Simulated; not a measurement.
# MoSSe/MoSSe/MoSSe (multilayer of trigonal-prismatic sheets): band gap by G0W0 on PBE

Aim: the quasiparticle gap of MoSSe/MoSSe/MoSSe (multilayer of trigonal-prismatic sheets), starting from PBE.

Method: PBE, then G0W0 on it, plane waves, PAW.

This is a report of a sequence of runs, with most program output left out.

**1. The structure**

The cell holds 9 atoms: 3 Mo, 3 S and 3 Se. Its edges and angles: a = 3.213 Å, b = 3.213 Å, c = 54.500 Å, α = 90.0°, β = 90.0°, γ = 120.0°. Regions: layer 1 (MoSSe), 3 atoms (1 Mo, 1 S and 1 Se); layer 2 (MoSSe), 3 atoms (1 Mo, 1 S and 1 Se); layer 3 (MoSSe), 3 atoms (1 Mo, 1 S and 1 Se). Vacuum lies along c.

The structure was relaxed with PBE-D3(BJ). The runs that relaxed it are not among those shown. The Coulomb interaction is cut off across the vacuum.

**2. The PBE band structure**

Levels along a band path, at the cheap level, show where the edges lie and whether the meshes to come will hold them.

This step: DFT, PBE, plane waves, PAW; PAW set soft_1.

input.yaml reads:

```yaml
crystal:
  lattice:
    - [3.2134993904, 0.0, 0.0]
    - [-1.6067496952, 2.7829721071, 0.0]
    - [0.0, 0.0, 54.5]
  atoms:
    - { symbol: Mo, position: [0.3333333333, 0.6666666667, 0.3876923485] }
    - { symbol: S, position: [0.6666666667, 0.3333333333, 0.4158205254] }
    - { symbol: Se, position: [0.6666666667, 0.3333333333, 0.3563250647] }
    - { symbol: Mo, position: [0.6666666667, 0.3333333333, 0.5017292267] }
    - { symbol: S, position: [0.3333333333, 0.6666666667, 0.529844527] }
    - { symbol: Se, position: [0.3333333333, 0.6666666667, 0.4703934954] }
    - { symbol: Mo, position: [0.3333333333, 0.6666666667, 0.6155233242] }
    - { symbol: S, position: [0.6666666667, 0.3333333333, 0.6436749353] }
    - { symbol: Se, position: [0.6666666667, 0.3333333333, 0.5841645917] }
  periodic: [true, true, false]
kpoints:
  mp_grid: { grid: [9, 9, 1] }
  band_path:
    path:
      - [0, 0, 0]
      - [0.5, 0, 0]
      - [0.3333333333333, 0.3333333333333, 0]
      - [0, 0, 0]
    npoints: 10
hamiltonian:
  xc: pbe
  pseudopotentials: { kind: paw, paw: { folder: soft_1 } }
scf:
  occupations: { method: fermi_dirac, width: 0.02 }
  n_extra_bands: 7
output:
  eigenvalues: true
  write_density: true
  write_potential: true
  elf: true
  volumetric_format: npy
```

On the command line:

```bash
> dft run input.yaml --threads 2 --pin off --max-ram 73728MiB --backend cuda --events-out ev --progress --plain --runs-dir out --devices 1 --max-vram 13GiB
```

It took 8.8 s on 1 × NVIDIA H100 80GB HBM3 (shared by 6 runs) with 2 threads of AMD EPYC 7R13 (Zen 3), shared host; peak memory 1.2 GiB.

Numbers from this step:

| Quantity | Value |
| --- | --- |
| filled bands | 54 |
| gap | 0.2311 eV |
| valence top at | Γ |
| conduction bottom at | k = (0.167, 0.167, 0.000) |
| least direct gap | 0.4220 eV |
| cell height | 54.5 Å |
| thickness between outer atoms | 15.66 Å |
| ionisation potential (top face) | 5.833 eV |
| electron affinity (top face) | 5.602 eV |

The gap is indirect, with the least direct gap 0.19 eV higher.

The electronic bands at the labelled points (eV, zero at the top of the highest nominally filled band):

| point | band 51 | band 52 | band 53 | band 54 | band 55 | band 56 | band 57 | band 58 |
| --- | --- | --- | --- | --- | --- | --- | --- | --- |
| Γ | -1.31 | -1.00 | -0.55 | 0.00 | 1.42 | 1.42 | 1.78 | 1.78 |
| halfway | -1.68 | -1.55 | -1.39 | -0.86 | 0.49 | 0.93 | 1.13 | 1.56 |
| M | -1.52 | -1.49 | -0.85 | -0.82 | 0.75 | 1.14 | 1.38 | 1.79 |
| halfway | -2.09 | -1.68 | -1.06 | -0.41 | 0.63 | 1.23 | 1.45 | 1.73 |
| K | -2.30 | -1.45 | -0.83 | -0.18 | 0.24 | 0.87 | 1.22 | 1.52 |
| halfway | -1.93 | -1.42 | -1.34 | -0.77 | 0.23 | 0.81 | 0.93 | 1.31 |
| Γ | -1.31 | -1.00 | -0.55 | 0.00 | 1.42 | 1.42 | 1.78 | 1.78 |

Electrostatic potential energy in the ca plane at fractional y = 0.333, with atoms of S and Se and Mo within 0.2 Å of it. With pseudopotentials it is smooth inside the atoms' cores, unlike the true potential.

Ten even steps from '0' (-51 eV) to '9' (-1 eV), each cell a mean:
```
99999999999999999975567888875478999999885224
99999999999999999757866898730027999999861000
99999999999999999769975899711216999999850000
99999999999999999857756888841127999999861000
99999999999999999976568888876579999998885335
99999999999999999998888766788999999877888888
99999999999999999999998655789999999876789999
99999999999999999998888766788999999987888888
```
Columns run along c (16.0 Å, from fractional 0.23 to 0.52 of the cell; values clipped at the 3rd and 97th percentile), rows up along a (3.2 Å). Atoms in or near the plane, at fractional coordinates: S at (0.42, 0.67), Se at (0.36, 0.67), Mo at (0.50, 0.67).

ELF in the ca plane at fractional y = 0.333, with atoms of S and Se and Mo within 0.2 Å of it. It is the smooth field of the valence electrons, not physical close to the nuclei.

Ten even steps from '0' (0.00) to '9' (0.92), each cell a mean:
```
00000000013688877752126888971024554245423553
00000000125899744763247635994001222477752221
00000000136899622663247302996000122575663110
00000000025899855763247746994001232477752221
00000000012578877752225888861024564335424554
00000000000123455422322454310257776422246777
00000000000000122212421121000378777533357888
00000000000134556422222465410257776422246777
```
Columns run along c (16.0 Å, from fractional 0.25 to 0.55 of the cell), rows up along a (3.2 Å). Atoms in or near the plane, at fractional coordinates: S at (0.42, 0.67), Se at (0.36, 0.67), Mo at (0.50, 0.67).

**3. The quasiparticle correction**

G0W0 replaces the xc potential by the self-energy, built once from these orbitals. Only a window of levels is corrected, while the sums run over the empty bands that the input names. This step takes PAW set soft_1 files.

This step: G0W0 on PBE, plane waves, PAW; PAW set soft_1.

input.yaml, the sections that differ from step 2:

```yaml
kpoints:
  mp_grid: { grid: [9, 9, 1] }
scf:
  occupations: { method: fixed }
  convergence: { dr2_threshold: 1.0e-10 }
gw:
  n_empty_bands: 648
  ecut_chi: 70.0
  qp_bands: [v3, c3]
  qp_kpoints: band_edges
  screening: { model: contour_deformation }
# crystal, hamiltonian: as in step 2
# output: removed
```

Elapsed: 4.9 min, on 1 × NVIDIA H100 80GB HBM3 (shared by 6 runs) with 2 threads; peak memory 3.8 GiB; 6.9 min of CPU time.

Numbers from this step:

```
bands summed                                 : 702
plane waves in the screening matrix          : 639
q-points in the mesh                         : 81
G0W0 gap on the mesh                         : 0.7378 eV
k of the valence top                         : 0, 0, 0
k of the conduction bottom                   : 0.1111, 0.2222, 0
starting gap on the mesh                     : 0.2393 eV
Z at the valence top                         : 0.7310
Z at the conduction bottom                   : 0.7361
least direct G0W0 gap on the computed points : 0.9499 eV
```

The gap on the mesh goes from 0.24 eV to 0.74 eV, a correction of +0.50 eV, though a band edge has moved to another state.

Limits: finite bands, cutoff and mesh; coarse mesh for a sheet; no spin-orbit coupling. v1 is the top filled band, c1 the lowest empty one. The levels before and after the correction (eV, zero at the valence-band top of each column):

|  | conduction bottom | valence top |
| --- | --- | --- |
| Kohn-Sham | 0.24 | 0.00 |
| G0W0 | 0.74 | 0.00 |

|  | level | occupation | energy (eV) |
| --- | --- | --- | --- |
| Kohn-Sham | Γ v3 | 2 | -1.001 |
| Kohn-Sham | Γ v2 | 2 | -0.553 |
| Kohn-Sham | Γ v1 | 2 | 0.000 |
| Kohn-Sham | Γ c1-c2 | 0 | 1.422 |
| Kohn-Sham | Γ c3 | 0 | 1.780 |
| Kohn-Sham | (0.111 0.222 0) v3 | 2 | -1.527 |
| Kohn-Sham | (0.111 0.222 0) v2 | 2 | -1.392 |
| Kohn-Sham | (0.111 0.222 0) v1 | 2 | -0.821 |
| Kohn-Sham | (0.111 0.222 0) c1 | 0 | 0.294 |
| Kohn-Sham | (0.111 0.222 0) c2 | 0 | 0.891 |
| Kohn-Sham | (0.111 0.222 0) c3 | 0 | 0.929 |
| G0W0 | Γ v3 | 2 | -1.156 |
| G0W0 | Γ v2 | 2 | -0.616 |
| G0W0 | Γ v1 | 2 | 0.000 |
| G0W0 | Γ c1-c2 | 0 | 1.938 |
| G0W0 | Γ c3 | 0 | 2.206 |
| G0W0 | (0.111 0.222 0) v3 | 2 | -1.663 |
| G0W0 | (0.111 0.222 0) v2 | 2 | -1.576 |
| G0W0 | (0.111 0.222 0) v1 | 2 | -0.890 |
| G0W0 | (0.111 0.222 0) c1 | 0 | 0.738 |
| G0W0 | (0.111 0.222 0) c2 | 0 | 1.412 |
| G0W0 | (0.111 0.222 0) c3 | 0 | 1.440 |

How the two edges are built up, in eV (the quasiparticle level is the starting level plus Σx plus Σc less Vxc):

| run | edge | start | Σx | Σc | Vxc | Z | QP |
| --- | --- | --- | --- | --- | --- | --- | --- |
| G0W0 | valence top | -4.81 | -19.24 | 0.80 | -18.56 | 0.73 | -4.70 |
| G0W0 | conduction bottom | -4.52 | -13.73 | -3.59 | -17.88 | 0.74 | -3.96 |

 Where G0W0 reorders the edges (G0W0), the two states listed lie further apart at the start than the starting gap.

**4. What spin-orbit coupling does to the gap**

The many-body steps leave out spin-orbit coupling, so its effect is taken from a two-component run, with twice the bands.

This step: DFT, PBE with spin-orbit coupling, plane waves, PAW; PAW set soft_1.

Edit input.yaml of step 3 so:

```diff
@@ -18,13 +18,19 @@
   mp_grid: { grid: [9, 9, 1] }
+  band_path:
+    path:
+      - [0.0, 0.0, 0.0]
+      - [0.5, 0.0, 0.0]
+      - [0.3333333333, 0.3333333333, 0.0]
+      - [0.1666666667, 0.1666666667, 0.0]
+    npoints: 1
 hamiltonian:
   xc: pbe
-  pseudopotentials: { kind: paw, paw: { folder: soft_1 } }
+  pseudopotentials: { kind: paw_fr, paw: { folder: soft_1 } }
 scf:
-  occupations: { method: fixed }
-  convergence: { dr2_threshold: 1.0e-10 }
-gw:
-  n_empty_bands: 648
-  ecut_chi: 70.0
-  qp_bands: [v3, c3]
-  qp_kpoints: band_edges
-  screening: { model: contour_deformation }
+  occupations: { method: fermi_dirac, width: 0.02 }
+  n_extra_bands: 14
+magnetization:
+  noncollinear: true
+  spin_orbit: true
+output:
+  eigenvalues: true
```

The job ended after 16 s (1 × NVIDIA H100 80GB HBM3 (shared by 6 runs) with 2 threads; peak memory 1.2 GiB).

Numbers from this step:

```yaml
gap: 0.2146 eV
valence_top_at: Γ
conduction_bottom_at: k = (0.167, 0.167, 0.000)
least_direct_gap: 0.3288 eV
cell_height: 54.5 Å
thickness_between_outer_atoms: 15.66 Å
ionisation_potential_top_face: 5.825 eV
electron_affinity_top_face: 5.610 eV
```

The gap stands −0.02 eV against PBE.

With spin-orbit coupling the PBE gap goes from 0.231 eV to 0.215 eV, a change of −0.016 eV, read at the same corners and edge points and on the mesh. Added to the G0W0 gap, 0.738 eV, it gives 0.721 eV.

**5. Outcome**

| Property | Result |
| --- | --- |
| PBE gap | 0.23 eV, indirect |
| G0W0 gap on the mesh | 0.74 eV, from k = Γ to k = (0.111, 0.222, 0.000) |
| with the spin-orbit change | 0.72 eV |
| GW settings | 9×9×1 mesh, 648 empty bands, screening to 70 eV, PAW set soft_1 files |
| known limits | not at the basis limit; coarse mesh for a sheet |

G0W0 changes the gap by +0.50 eV, from 0.24 eV to 0.74 eV on the mesh. The two states that bound the G0W0 gap shift by +0.12 and +0.56 eV on the run's own scale; in a sheet such absolute shifts are far from their band limit. G0W0 reorders the edges: its gap runs from Γ to (0.111, 0.222, 0.000), states that lie 0.29 eV apart in PBE. Like for like they move by +0.44 eV; the correction varies over the zone, so a rigid shift is only rough here. Z is 0.73 and 0.74 at the edges, as usual for well-defined quasiparticles. The GW step took 4.9 min, about 34 times the 8.8 s of the PBE step. The run is at finite bands, cutoff and mesh; with a second rung (313 bands and 38 eV gave 0.69 eV, 702 bands and 70 eV 0.74 eV), a line in one over the bands estimates the limit at 0.78 eV on this mesh. The mesh in the plane is coarse for a sheet; gap and any exciton binding can still move on denser ones.

[Paths, hosts, dates, memory and timing lines, banners, echoed tables and standing remarks are left out of the program output.]

[Logs are printed without paths, hosts, clocks, repeated set-up lines and the standing remarks that a program may print on its own settings, such as how far it seeks lower states.]

[Runs of the session that timed out or met a known fault of the program may be left out.]

[Cells called generated may have been cut or substituted from an entry of the Crystallography Open Database or the Materials Project.]

[Hosts, paths, dates, database ids (printed as entryN), source tags and the programs' standing remarks are cut or masked in the printed files.]
